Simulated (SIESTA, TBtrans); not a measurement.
# 21 atomic layers of AlAs(001), As-terminated, between Au(100) leads (relaxed at zero bias, lead layers held): electron transport, part 3 of 3

Which level of theory is enough for the transmission of 21 atomic layers of AlAs(001), As-terminated, between Au(100) leads (relaxed at zero bias, lead layers held)? The current runs along the third cell vector; the first and last atoms are layers of the leads.

SIESTA 5.4.2 and TBtrans 5.4.2; PBE, numerical atomic orbitals (DZP), PseudoDojo norm-conserving files converted to PSML; other levels are named step by step (the session's first sound run).

So far, transmission at the Fermi level: step 5 (transmission at zero bias, case PBE, DZP, periodic) 1.6e-4. Also open channels of the lead: step 5 1.83.

## Step 7: T(E) at 0 V, case basis SZP

This step: PBE, numerical atomic orbitals (SZP), PseudoDojo norm-conserving files converted to PSML; Hamiltonian of the periodic cell between leads' self-energies (TBtrans 5.4.2).

Contents of TBT.fdf:

```
TS.Voltage 0 eV
TBT.HS DEV.TSHS
%block TBT.k
  8 0 0 0.0
  0 8 0 0.0
  0 0 1 0.0
%endblock TBT.k
%block TBT.Contour.line
  from -1.02 eV to 1.02 eV
  delta 0.04 eV
  method mid-rule
%endblock TBT.Contour.line
TBT.T.Bulk true
TBT.DOS.Gf true
TBT.T.Eig 3
TBT.Elecs.Eta 0.0001 eV
%include DEV.fdf
```

Command:

```console
> OMP_NUM_THREADS=1 mpirun -n 4 tbtrans TBT.fdf > szp.tbt0.out
```

The program printed:

```text
[set-up: chosen lines alone; mixer, timer, moment and ruler lines and repeats of a warning are left out throughout]
                           *  WELCOME TO TBtrans  *
reinit: Reading from file TBT.fdf
reinit: System Label: DEV
tbt: Number of transport k-points = 34
tbt: Electronic temperature (reference)             =  300.0000 K
tbt: No applied bias
tbt:           >> Electrodes <<
tbt: >> Left
tbt:   Chemical shift                               =    0.000000 eV
tbt:   Electronic temperature                       =  300.000000 K
[...]
tbt:   Electronic temperature                       =  300.000000 K
tbt:   Electrode self-energy imaginary Eta          =  0.1000E-03 eV
ts:              >> TBtrans contour <<
 Left principal cell is perfect!
 Right principal cell is perfect!
Region (31): [A]-device
  [ 9 -- 39 ]
  [ 1 -- 8 ]
  [ 9 -- 14 ]
  [ 40 -- 47 ]
  [ 34 -- 39 ]
Region (6): [TRI] device region
tbt: [memory] sum of electrode and sparse: 9.605 MB
tbt: Estimated file size of DEV.TBT.nc: 3.897 MB
[...]
Currents (ensure entire Fermi function window):
Left -> Right, V [V] / I [A]:  0.00000     V /  0.00000     A
Left -> Right, V [V] / P [W]:  0.00000     V /  0.00000     W
```

Run time: 51 s. Hardware: 4 MPI ranks of Arm Neoverse V2, shared host; peak memory 0.21 GiB.

Numbers from this step:

```
transmission at the Fermi level : 1.58e-4
open channels of the lead       : 1.828
conductance                     : 1.60e-4 G₀
conductance per area            : 7.12e10 S/m²
thermopower                     : 7.528 μV/K
```

One spin. The transmission by energy, zero at the Fermi level:

energy (eV), transmission and a bar:
```
   -1.000     0.0132 ###########################
   -0.920     0.0067 ##############
   -0.880     0.0051 ##########
   -0.800     0.0030 ######
   -0.720     0.0019 ####
   -0.640     0.0014 ###
   -0.600     0.0013 ##
   -0.520     0.0007 #
   -0.440     0.0005 #
   -0.360     0.0004 
   -0.320     0.0003 
   -0.240     0.0002 
   -0.160     0.0002 
   -0.120     0.0002 
   -0.040     0.0002 
    0.000     0.0002 
    0.040     0.0002 
    0.120     0.0001 
    0.160     0.0001 
    0.240     0.0002 
    0.320     0.0002 
    0.360     0.0002 
    0.440     0.0002 
    0.520     0.0002 
    0.600     0.0003 
    0.640     0.0004 #
    0.720     0.0086 ##################
    0.800     0.0010 ##
    0.840     0.0126 ##########################
    0.880     0.0040 ########
    0.920     0.0061 ############
    0.960     0.0145 ##############################
    1.000     0.0106 ######################
```

The conductance is 1.6e-4 G0, 1.0 % over that of the case PBE, DZP, periodic. The largest eigenchannels at the Fermi level pass 1.6e-4 and 2.9e-6 (means over the transverse mesh). The thermopower is positive, since T(E) falls through the Fermi level. A single transverse k-point gives 91 % of T at the Fermi level, so the value hangs on the mesh. Per area that is a resistance of 14.0 Ω µm².

## Step 8: Levels compared

This step: transmission of one junction over levels of basis, functional and code, with cost (SIESTA post-processed).

The levels are set side by side. They share one geometry, unless a row names other leads, so they differ by the settings that each row names.

Times from shared hosts. Ladder, by row:

| level | program | T at E_F, sum over listed spins | conductance (G0) | r.m.s. of T(E) from the first row | core-minutes, all zero-bias steps |
| --- | --- | --- | --- | --- | --- |
| PBE, DZP, periodic | TBtrans | 1.57e-4 | 1.58e-4 | 0 | 66.51 |
| basis SZP | TBtrans | 1.58e-4 | 1.60e-4 | 0.003169 | 28.82 |

1e-10 stands for smaller values and for energies where a level's lead has no channel. Table of transmission by energy, zero at the Fermi level:

| energy (eV) | PBE, DZP, periodic | basis SZP |
| --- | --- | --- |
| -1.000 | 0.0163 | 0.0132 |
| -0.920 | 0.00714 | 0.00670 |
| -0.880 | 0.00544 | 0.00511 |
| -0.800 | 0.00324 | 0.00302 |
| -0.720 | 0.00200 | 0.00185 |
| -0.640 | 0.00140 | 0.00135 |
| -0.600 | 0.00133 | 0.00130 |
| -0.520 | 7.9e-4 | 7.2e-4 |
| -0.440 | 5.1e-4 | 4.8e-4 |
| -0.360 | 3.7e-4 | 3.6e-4 |
| -0.320 | 3.1e-4 | 3.0e-4 |
| -0.240 | 2.5e-4 | 2.4e-4 |
| -0.160 | 2.0e-4 | 2.0e-4 |
| -0.120 | 1.9e-4 | 1.9e-4 |
| -0.040 | 1.6e-4 | 1.7e-4 |
| 0.000 | 1.6e-4 | 1.6e-4 |
| 0.040 | 1.5e-4 | 1.5e-4 |
| 0.120 | 1.5e-4 | 1.5e-4 |
| 0.160 | 1.5e-4 | 1.5e-4 |
| 0.240 | 1.5e-4 | 1.5e-4 |
| 0.320 | 1.7e-4 | 1.6e-4 |
| 0.360 | 1.8e-4 | 1.7e-4 |
| 0.440 | 2.2e-4 | 2.0e-4 |
| 0.520 | 2.9e-4 | 2.5e-4 |
| 0.600 | 6.2e-4 | 3.4e-4 |
| 0.640 | 3.5e-4 | 4.3e-4 |
| 0.720 | 7.8e-4 | 0.00865 |
| 0.760 | 0.00947 | 5.8e-4 |
| 0.800 | 0.00282 | 9.6e-4 |
| 0.880 | 0.00742 | 0.00397 |
| 0.920 | 0.0175 | 0.00608 |
| 1.000 | 0.00242 | 0.0106 |

## Step 9: Outcome

```json
{
  "conductance, PBE, DZP, periodic": "1.6e-4 G₀",
  "conductance, basis SZP": "1.6e-4 G₀",
  "largest force component left on a free atom in the relaxation shown, at its settings": "0.0941 eV/Å"
}
```

What this shows: The conductance is 1.6e-4 G0 by PBE, DZP, periodic and spans 1.6e-4 (PBE, DZP, periodic) to 1.6e-4 G0 (basis SZP) over the 2 levels of the ladder counted here; side tests aren't counted. So the choice hardly matters here. In the case PBE, DZP, periodic the junction passes 0.0087 % of what the lead's channels allow, which is tunnelling. Among rungs that give a conductance the cost spans 29 to 67 core-minutes on shared hosts, where costs within about 30 % count as alike and the number of cycles enters too; among the ladder's rungs the cheapest within 10 % of the conductance by PBE, DZP, periodic is basis SZP, a match at the Fermi level that need not hold over the whole curve. The transverse mesh and the energy step were not refined, so the conductance is not shown to be converged. The barrier is strained to the lead's lattice, with one termination and registry; semilocal functionals give it too small a gap. Spin-orbit coupling is left out. Of the session's 8 records, 1 is not shown: repeated electrode runs and relaxations, cycles of the same form as earlier ones, some side tests of settings, or summaries that rest on unsound runs.

[Logs are printed without paths, hosts, clocks, repeated set-up lines and the standing remarks that a program may print on its own settings, such as how far it seeks lower states.]

[Hosts, paths, dates, database ids (printed as entryN), source tags and the programs' standing remarks are cut or masked in the printed files.]

[The hand estimate by Mott's formula is printed only where it lies within 25 % of the full integral.]
